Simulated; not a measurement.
Records of electronic-structure calculations.

```xyz
10
Lattice="4.126 0.000 0.000 -2.063 3.573 0.000 0.000 0.000 34.877" Properties=species:S:1:pos:R:3 subject="Bi2Se3 quintuple layer bilayer (AA) in a perpendicular field" method="plane-wave DFT, PBE-D3(BJ), built-in PAW (and 2 further levels or steps)" program="unnamed code" settings_of_one_run="cutoff 420 eV, 12×12×1 k-mesh, smearing width 0.05 eV, 2 layers, stack Bi2Se3 quintuple layer bilayer (AA), PAW set soft 2" cost="10 runs, 43 min in all on 4 threads of Arm Neoverse V1, shared host (the runs of this entry)" notes="The program’s warnings: xc potential rough in thin density. Semilocal functionals give gaps that are too small, and excitons are not included. The field series itself is without spin-orbit coupling." gap_without_field="0.616 eV" ionisation_energy_upper_face="5.64 eV" electron_affinity_upper_face="5.02 eV" equivalent_conductor_thickness_atoms_held="18.0 Å"
Se    0.000    2.382    9.000
Bi    2.063    1.191   10.579
Se    0.000    0.000   12.515
Bi    0.000    2.382   14.445
Se    2.063    1.191   16.024
Se    0.000    2.382   18.854
Bi    2.063    1.191   20.432
Se    0.000    0.000   22.363
Bi    0.000    2.382   24.299
Se    2.063    1.191   25.877
```

[Logs are printed without paths, hosts, clocks, repeated set-up lines and the standing remarks that a program may print on its own settings, such as how far it seeks lower states.]

[Hosts, paths, dates, database ids (printed as entryN), source tags and the programs' standing remarks are cut or masked in the printed files.]

[Maps of the electrostatic potential energy from the program leave out the sawtooth potential of an applied field or a dipole correction, so their vacuum need not be flat; planar profiles and work functions include it.]
